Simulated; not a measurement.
# From PBEsol to G0W0: Ge2H (hydrogen-terminated (111) film, 4 layers)

How far does one-shot GW move the PBEsol gap of Ge2H (hydrogen-terminated (111) film, 4 layers)?

Program: an electronic-structure code. Level of theory: PBEsol, then G0W0 on it, plane waves, PAW. Results are calculated unless marked as measured.

**1. Starting point**

The cell holds 6 atoms: 4 Ge and 2 H. Its edges and angles: a = 4.001 Å, b = 4.001 Å, c = 41.600 Å, α = 90.0°, β = 90.0°, γ = 120.0°. It derives from Ge. Vacuum lies along c.

The start is a generated structure, not a measured one. The Coulomb interaction is cut off across the vacuum.

**2. Relaxing the structure**

Gaps follow bond lengths, so the structure is brought to rest first.

This step: DFT, PBEsol, plane waves, PAW; PAW set soft_1.

input.yaml reads:

```yaml
crystal:
  lattice:
    - [4.000810168, 0.0, 0.0]
    - [-2.000405084, 3.4648032412, 0.0]
    - [0.0, 0.0, 41.6]
  atoms:
    - { symbol: Ge, position: [0.333333333, 0.666666667, 0.4509217575] }
    - { symbol: Ge, position: [0.0, 0.0, 0.4705530541] }
    - { symbol: Ge, position: [0.0, 0.0, 0.5294469459] }
    - { symbol: Ge, position: [0.666666667, 0.333333333, 0.5490782425] }
    - { symbol: H, position: [0.333333333, 0.666666667, 0.4136621424] }
    - { symbol: H, position: [0.666666667, 0.333333333, 0.5863378576] }
  periodic: [true, true, false]
kpoints:
  mp_grid: { grid: [6, 6, 1] }
hamiltonian:
  xc: pbesol
  pseudopotentials: { kind: paw, paw: { folder: soft_1 }, xc_functional: pbe }
scf:
  occupations: { method: fermi_dirac, width: 0.02 }
relax:
  f_tol: 0.02
  max_steps: 100
```

The run is started by

```bash
$ dft run input.yaml --threads 3 --pin off --max-ram 92160MiB --backend cuda --events-out ev --progress --plain --runs-dir out --devices 1 --max-vram 13GiB
```

Numbers of over 12 decimals in the logs are rounded to 6 here.

The log of the run:

```text
GPUs: using 1 of 1 available (devices: 1).
Engine: dft, x86_64-unknown-linux-gnu
Pseudopotentials: kind: paw
Pseudopotential: Ge, paw, valence charge 14, recommended cutoff 420 eV (normal), soft_1/Ge.paw
Pseudopotential: H, paw, valence charge 1, recommended cutoff 420 eV (normal), soft_1/H.paw
Functional definition: PBEsol
  exchange = pbesol_x
  correlation = pbesol_c
device memory: the entry about to start is reckoned to put 4.5 GiB on a device that reports 41.7 GiB free (of which the cap on the GPU budget leaves the run 13.0 GiB)
GPU FFT provider: cuFFT
GPU libraries: cuBLAS 13.8.2, cuFFT 12.4.0, cuSOLVER 12.3.4
Crystal: 6 atoms, lattice volume = 576.660 Å³
Basis set: ecut = 420 eV, 11371 PW (Γ), exchange–correlation on 54×54×576 points (8 copies of the dense FFT grid, shifted against one another)
Bands: 35, of which v1, the nominal top of the filled ones, is band 29 counted from 1 (28 counted from 0)
Symmetry: 12 space group operations
Space group: P-3m1 (ITA 164), of the structure as read, at distance tolerance 8.3e-5 Å
k-points: 7 of 36
Non-local potential: Ge, projectors of the file, l = 0: 2, l = 1: 2, l = 2: 3, l = 3: 1
Non-local potential: H, projectors of the file, l = 0: 2, l = 1: 1
PAW form: soft (Blöchl's): semilocal exchange-correlation on the pseudo side does not see the compensation charge
PAW frozen core: Ge, regenerated for the run's functional, and the local potential with it (the file was generated under x = pbe(κ = 0.804, μ = 0.219515), c = pbe(β = 0.066725))
PAW one-centre angular grid: Ge, 590 points (default); XC on 64 Gauss nodes
PAW one-centre angular grid: H, 110 points (default); XC on 64 Gauss nodes
Initial density: superposition of atomic densities (neutral atoms: chi_scale 0, normalization atom)
Initial wavefunctions: pseudopotential atomic-orbital guess
GPU buffer pool allocated for 209952 grid points (all kernels)
GPU transforms: local potential and band sums: pruned to the plane-wave sphere, on 27×27×288
Functional: x = pbesol(κ = 0.804, μ = 0.123457), c = pbesol(β = 0.046)
SCF iter   1: F=—  HF=-17045.268874 eV  |F-HF|=—  |Δ(HF+E_count)|=         —  Δρ=2.09e-2  dr2=2.13e0  ethr=3.10e-3  ⟨swp⟩=12.6  Hψ=1330  notcnv=0
preconditioner: auto → Resta (q_TF=auto, 1.861 Å⁻¹)  ε∞=1.3  [insulator: Δε(μ)=0.837 eV  Ē_g=21.886 eV  σ=0.020 eV  W_gap=1.00  n_scr=54 (ndim 8)  ℏωp=11.8 eV  f_vac=0.774  D(μ)=0.00/eV (n_scr^D=0)  ε∞_Penn≈1.3  vacuum switching on, ρ_ref=3.5e-2 e/Å³]
SCF iter   2: F=—  HF=-17044.781085 eV  |F-HF|=—  |Δ(HF+E_count)|=   4.88e-1  Δρ=9.13e-3  dr2=3.92e-1  ethr=3.10e-3  ⟨swp⟩=3.0  Hψ=380  notcnv=0  defer=11
SCF iter   3: F=—  HF=-17044.699664 eV  |F-HF|=—  |Δ(HF+E_count)|=   8.14e-2  Δρ=1.25e-3  dr2=2.86e-2  ethr=6.75e-4  ⟨swp⟩=4.4  Hψ=395  notcnv=0  defer=11
SCF iter   4: F=—  HF=-17044.694545 eV  |F-HF|=—  |Δ(HF+E_count)|=   5.12e-3  Δρ=7.25e-4  dr2=6.50e-3  ethr=4.94e-5  ⟨swp⟩=4.3  Hψ=404  notcnv=0  defer=11
SCF iter   5: F=—  HF=-17044.693835 eV  |F-HF|=—  |Δ(HF+E_count)|=   7.10e-4  Δρ=2.31e-4  dr2=3.48e-4  ethr=1.12e-5  ⟨swp⟩=3.0  Hψ=363  notcnv=0  defer=11
SCF iter   6: F=—  HF=-17044.693829 eV  |F-HF|=—  |Δ(HF+E_count)|=   5.97e-6  Δρ=4.72e-5  dr2=1.97e-5  ethr=5.99e-7  ⟨swp⟩=3.3  Hψ=448  notcnv=0  defer=11
SCF iter   7: F=-17044.693831 eV  HF=-17044.693831 eV  |F-HF|=2.21e-7  |Δ(HF+E_count)|=   1.98e-6  Δρ=9.19e-6  dr2=4.44e-7  ethr=1.72e-8  ⟨swp⟩=6.0  Hψ=1005  notcnv=0
SCF 1 converged in 7 iterations: F = -17044.693831 eV  dr2 = 4.44e-7
  greatest PAW one-centre occupation: 0.998 electrons in one spin orbital (limit 2), on the Ge atom at site 3 (counted from 0), in its partial waves of l = 2
relax step   1: F+E_penalty+E_count = -17044.69383093 eV  Δ(F+E_penalty+E_count) = +0.000e0 eV  max|allowed force component| = 2.761e-1 eV/Å  Δτ_max = 0.0000 Å  (7 SCF iters, dr2 threshold 1.00e-5 eV, accepted)
[...]
relax step   2: F+E_penalty+E_count = -17044.70076876 eV  Δ(F+E_penalty+E_count) = -6.938e-3 eV  max|allowed force component| = 1.382e-1 eV/Å  Δτ_max = 0.0674 Å  (6 SCF iters, dr2 threshold 4.76e-6 eV, accepted)
[...]
relax step   3: F+E_penalty+E_count = -17044.70441817 eV  Δ(F+E_penalty+E_count) = -3.649e-3 eV  max|allowed force component| = 8.182e-3 eV/Å  Δτ_max = 0.0250 Å  (5 SCF iters, dr2 threshold 1.19e-6 eV, accepted)
[...]
relax step   4: F+E_penalty+E_count = -17044.70441839 eV  Δ(F+E_penalty+E_count) = -2.255e-7 eV  max|allowed force component| = 8.175e-3 eV/Å  Δτ_max = 0.0000 Å  (3 SCF iters, accepted)
SCF converged after 3 iterations
Free energy (F): -17044.704418 eV
Harris-Foulkes:  -17044.704418 eV  (|F-HF|=1.31e-8)
Internal energy: -17044.704418 eV  (E = F + TS)
E sigma→0 (E₀):  -17044.704418 eV
Fermi energy:    -4.179853 eV
--- Per-component energies (eV) ---
  E_band       = -1329.057447
  E_kinetic    = 396.965092
  E_local      = -191961.993941  (includes V_loc(G=0)·N_el)
  E_nonlocal   = 881.566789
  E_hartree    = 95404.912110
  E_xc         = -300.381583
  E_vxc        = -281.517083  (∫ρ·V_xc dr)
  E_paw        = -7893.924023  (= ΣΔE_a)
  E_vpaw       = -1173.926534  (= ΣTr[D̂ρ^β])
  E_aug_tail   = -0.001730  (compensation charges beyond the density's cutoff)
  E_ewald      = 86424.481115
  E_core_change = 3.671751  (= ΣΔE_core)
  E_smearing   = -0.000000  (= −TS)
  E_closure    = 0.000000  (closes the sum)
  Σ components = -17044.704418   (vs F -17044.704418, Δ=0.00e0)
--- Forces (eV/Å), atoms counted from 1 ---
  atom   1  Ge    -0.00000000     0.00000000     0.00084294
  atom   2  Ge     0.00000000    -0.00000000     0.00817508
  atom   3  Ge     0.00000000     0.00000000    -0.00817508
  atom   4  Ge    -0.00000000    -0.00000000    -0.00084294
  atom   5  H     -0.00000000    -0.00000000    -0.00296974
  atom   6  H      0.00000000     0.00000000     0.00296974
  max |Σ_I F_I| component: 1.85e-17 eV/Å
--- Relaxed structure (4 steps of the walk, 4 accepted, 0 SCFs on fresh bases) ---
  F+E_penalty+E_count = -17044.70441839 eV   max|allowed force component| = 8.175e-3 eV/Å
  cell:  # Å, volume = 576.6600 Å³
    - [4.000810, 0.0, 0.0]
    - [-2.000405, 3.464803, 0.0]
    - [0.0, 0.0, 41.6]
  atoms:
    - { symbol: Ge, position: [0.333333, 0.666667, 0.451954] }
    - { symbol: Ge, position: [1.3345294254330389e-19, 0, 0.470726] }
    - { symbol: Ge, position: [-1.3345294254330396e-19, 0, 0.529274] }
    - { symbol: Ge, position: [0.666667, 0.333333, 0.548046] }
    - { symbol: H, position: [0.333333, 0.666667, 0.414655] }
    - { symbol: H, position: [0.666667, 0.333333, 0.585345] }
```

Run time: 13 s. Hardware: 1 × NVIDIA H100 80GB HBM3 (shared by 6 runs) with 3 threads of AMD EPYC 7R13 (Zen 3), shared host; peak memory 1 GiB; 11 s of CPU time.

Relaxation path:

| step | energy less that of the first step (eV) | largest force component (eV/Å) |
| --- | --- | --- |
| 1 | 0.0000 | 0.2761 |
| 2 | -0.0069 | 0.1382 |
| 3 | -0.0106 | 0.0082 |
| 4 | -0.0106 | 0.0082 |

The run keeps the 12 symmetry operations that it works with, so distortions that break them were not tested.

The atoms that moved most (Å):

| atom | dx | dy | dz | length |
| --- | --- | --- | --- | --- |
| Ge1 | 0.000 | 0.000 | 0.043 | 0.043 |
| Ge4 | 0.000 | 0.000 | -0.043 | 0.043 |
| H6 | 0.000 | 0.000 | -0.041 | 0.041 |
| H5 | 0.000 | 0.000 | 0.041 | 0.041 |
| Ge3 | 0.000 | 0.000 | -0.007 | 0.007 |
| Ge2 | 0.000 | 0.000 | 0.007 | 0.007 |

**3. Bands along the symmetry lines**

Levels along a band path, at the cheap level, show where the edges lie and whether the meshes to come will hold them.

The cell differs from the one that the last finished run ended in (c 41.600 → 37.400 Å).

input.yaml reads:

```yaml
crystal:
  lattice:
    - [4.000810168, 0.0, 0.0]
    - [-2.000405084, 3.4648032412, 0.0]
    - [0.0, 0.0, 37.4]
  atoms:
    - { symbol: Ge, position: [0.3333333333, 0.6666666667, 0.4465588869] }
    - { symbol: Ge, position: [0.0, 0.0, 0.4674390571] }
    - { symbol: Ge, position: [0.0, 0.0, 0.5325609429] }
    - { symbol: Ge, position: [0.6666666667, 0.3333333333, 0.5534411131] }
    - { symbol: H, position: [0.3333333333, 0.6666666667, 0.405070777] }
    - { symbol: H, position: [0.6666666667, 0.3333333333, 0.594929223] }
  periodic: [true, true, false]
kpoints:
  mp_grid: { grid: [6, 6, 1] }
  band_path:
    path:
      - [0, 0, 0]
      - [0.5, 0, 0]
      - [0.3333333333333, 0.3333333333333, 0]
      - [0, 0, 0]
    npoints: 10
hamiltonian:
  xc: pbesol
  pseudopotentials: { kind: paw, paw: { folder: soft_1 }, xc_functional: pbe }
scf:
  occupations: { method: fermi_dirac, width: 0.02 }
  n_extra_bands: 6
output:
  eigenvalues: true
  forces: true
  stress: true
  write_density: true
  write_potential: true
  elf: true
  volumetric_format: npy
```

The log of the run:

```text
[...]
GPUs: using 1 of 1 available (devices: 1).
[...]
GPU FFT provider: cuFFT
GPU libraries: cuBLAS 13.8.2, cuFFT 12.4.0, cuSOLVER 12.3.4
Crystal: 6 atoms, lattice volume = 518.440 Å³
Basis set: ecut = 420 eV, 10229 PW (Γ), exchange–correlation on 54×54×500 points (8 copies of the dense FFT grid, shifted against one another)
Bands: 35, of which v1, the nominal top of the filled ones, is band 29 counted from 1 (28 counted from 0)
Symmetry: 12 space group operations
[...]
k-points: 7 of 36
[...]
GPU buffer pool allocated for 182250 grid points (all kernels)
[...]
SCF iter   1: F=—  HF=-17045.284846 eV  |F-HF|=—  |Δ(HF+E_count)|=         —  Δρ=2.21e-2  dr2=2.15e0  ethr=3.10e-3  ⟨swp⟩=11.9  Hψ=1322  notcnv=0
[...]
SCF iter   8: F=-17044.704429 eV  HF=-17044.704429 eV  |F-HF|=1.26e-9  |Δ(HF+E_count)|=   1.32e-7  Δρ=2.99e-6  dr2=4.26e-8  ethr=1.72e-10  ⟨swp⟩=24.7  Hψ=2751  notcnv=0
SCF 1 converged in 8 iterations: F = -17044.704429 eV  dr2 = 4.26e-8
[...]
NSCF: frozen V_eff on 31 k-points
WARN: The output density's exchange-correlation potential varies sharply where the density is thin. Do not read a vacuum level from v_tot or v_xc, or from such a field of the output density. On a cell that repeats whose density bears no net charge and no dipole along the vacuum's axis use v_es (v_loc + v_h of the components); under efield.dipole_correction with no amplitude use v_es + v_field, which holds any externa [...]
SCF converged after 8 iterations
Free energy (F): -17044.704429 eV
[...]
Internal energy: -17044.704429 eV  (E = F + TS)
E sigma→0 (E₀):  -17044.704429 eV
Fermi energy:    -4.179676 eV
[...]
--- Forces (eV/Å), atoms counted from 1 ---
  atom   1  Ge     0.00000000    -0.00000000     0.00082660
  atom   2  Ge    -0.00000000     0.00000000     0.00823619
  atom   3  Ge    -0.00000000    -0.00000000    -0.00823619
  atom   4  Ge     0.00000000     0.00000000    -0.00082660
  atom   5  H      0.00000000     0.00000000    -0.00303679
  atom   6  H      0.00000000    -0.00000000     0.00303679
  max |Σ_I F_I| component: 1.82e-17 eV/Å
--- 2D stress c σ (N/m, compression-positive) ---
        0.192255       0.000000       0.000000
        0.000000       0.192255       0.000000
        0.000000       0.000000       0.000000
  P = ½ c Tr σ = 0.1923 N/m
--- Band table (eV; the first three rows and the last of 7) ---
  k-point 0: bands = [... 25 lower, -5.2810, -5.2810, -4.5421, -4.5421, -3.8312, -3.4837, -1.3400 (-1.3400°), -1.0520, ... 2 higher]
  k-point 1: bands = [... 25 lower, -6.6205, -6.1343, -5.8572, -5.0221, -2.4685, -2.4607, -1.2975 (-1.2975°), -0.7205 (-0.7205°), ... 2 higher]
  k-point 2: bands = [... 25 lower, -7.8785, -6.6173, -6.4704, -5.7405, -3.0474, -2.8085, -1.5373, -0.4945 (-0.4944°), ... 2 higher]
  k-point 6: bands = [... 25 lower, -8.6477, -7.6997, -7.6997, -6.7998, -1.4792, -1.4054, -1.4054, 1.0308, ... 2 higher]
  ° read free of the cell's end (the report's vacuum.weakly_bound_levels)
```

The job ended after 18 s (1 × NVIDIA H100 80GB HBM3 (shared by 6 runs) with 3 threads; peak memory 1.1 GiB; 17 s of CPU time).

This step gave:

```
filled bands                    : 29
gap                             : 0.7109 eV
valence top at                  : Γ
conduction bottom at            : Γ
least direct gap                : 0.7109 eV
cell height                     : 37.40 Å
thickness between outer atoms   : 7.101 Å
ionisation potential (top face) : 4.542 eV
electron affinity (top face)    : 3.831 eV
```

The gap is direct, at Γ.

The electronic bands at the labelled points (eV, zero at the top of the highest nominally filled band):

| point | band 26 | band 27 | band 28 | band 29 | band 30 | band 31 | band 32 | band 33 |
| --- | --- | --- | --- | --- | --- | --- | --- | --- |
| Γ | -0.74 | -0.74 | 0.00 | 0.00 | 0.71 | 1.06 | 3.20 | 3.49 |
| halfway | -2.92 | -1.73 | -1.73 | -0.87 | 1.73 | 1.96 | 3.36 | 4.06 |
| M | -3.56 | -2.37 | -2.19 | -1.48 | 1.38 | 1.55 | 2.41 | 3.99 |
| halfway | -3.44 | -3.37 | -2.50 | -2.13 | 2.58 | 2.88 | 3.10 | 3.96 |
| K | -4.11 | -3.16 | -3.16 | -2.26 | 3.06 | 3.14 | 3.14 | 5.57 |
| halfway | -3.17 | -2.21 | -2.06 | -1.49 | 3.04 | 3.06 | 3.26 | 3.50 |
| Γ | -0.74 | -0.74 | 0.00 | 0.00 | 0.71 | 1.06 | 3.20 | 3.49 |

Electrostatic potential energy in the ca plane at fractional y = 0.333, with atoms of Ge and H within 0.2 Å of it. With pseudopotentials it is smooth inside the atoms' cores, unlike the true potential.

Ten even steps from '0' (-24 eV) to '9' (0 eV), each cell a mean:
```
99999999999999999999999888889999876557899999
99999999999999999999999999999999851003788999
99999999999999999999999999999999720000423799
99999999999999999999999999999998710000200699
99999999999999999999999999999999720000544899
99999999999999999999999999999999862014788999
99999999999999999999999888889999876667899999
99999999999999999999998877778998877889999999
99999999999999999999998766678888777889999999
99999999999999999999998766678888777889999999
99999999999999999999999877778998877888999999
```
Columns run along c (16.0 Å, from fractional 0.21 to 0.64 of the cell; values clipped at the 3rd and 97th percentile), rows up along a (4.0 Å). Atoms in or near the plane, at fractional coordinates: Ge at (0.55, 0.67), H at (0.59, 0.67).

Valence density in the ca plane at fractional y = 0.333, with atoms of Ge and H within 0.2 Å of it. It is the smooth field of the valence electrons, not physical close to the nuclei.

Ten steps, logarithmic in the rise over the least value, from '0' (0 e/Å³) to '9' (34 e/Å³), each cell a mean:
```
00000000000000000000000000000000011110000000
00000000000000000000000000000000012331110000
00000000000000000000000000000000025873222100
00000000000000000000000000000000027994233100
00000000000000000000000000000000015763221000
00000000000000000000000000000000012321110000
00000000000000000000000000000000011110000000
00000000000000000000000011110000011100000000
00000000000000000000000111110000011000000000
00000000000000000000000111110000011000000000
00000000000000000000000011110000011100000000
```
Columns run along c (16.0 Å, from fractional 0.21 to 0.64 of the cell), rows up along a (4.0 Å). Atoms in or near the plane, at fractional coordinates: Ge at (0.55, 0.67), H at (0.59, 0.67).

[end of part 1 of 2]

[Paths, hosts, dates, memory and timing lines, banners, echoed tables and standing remarks are left out of the program output.]

[Logs are printed without paths, hosts, clocks, repeated set-up lines and the standing remarks that a program may print on its own settings, such as how far it seeks lower states.]

[Runs of the session that timed out or met a known fault of the program may be left out.]

[Cells called generated may have been cut or substituted from an entry of the Crystallography Open Database or the Materials Project.]

[Hosts, paths, dates, database ids (printed as entryN), source tags and the programs' standing remarks are cut or masked in the printed files.]
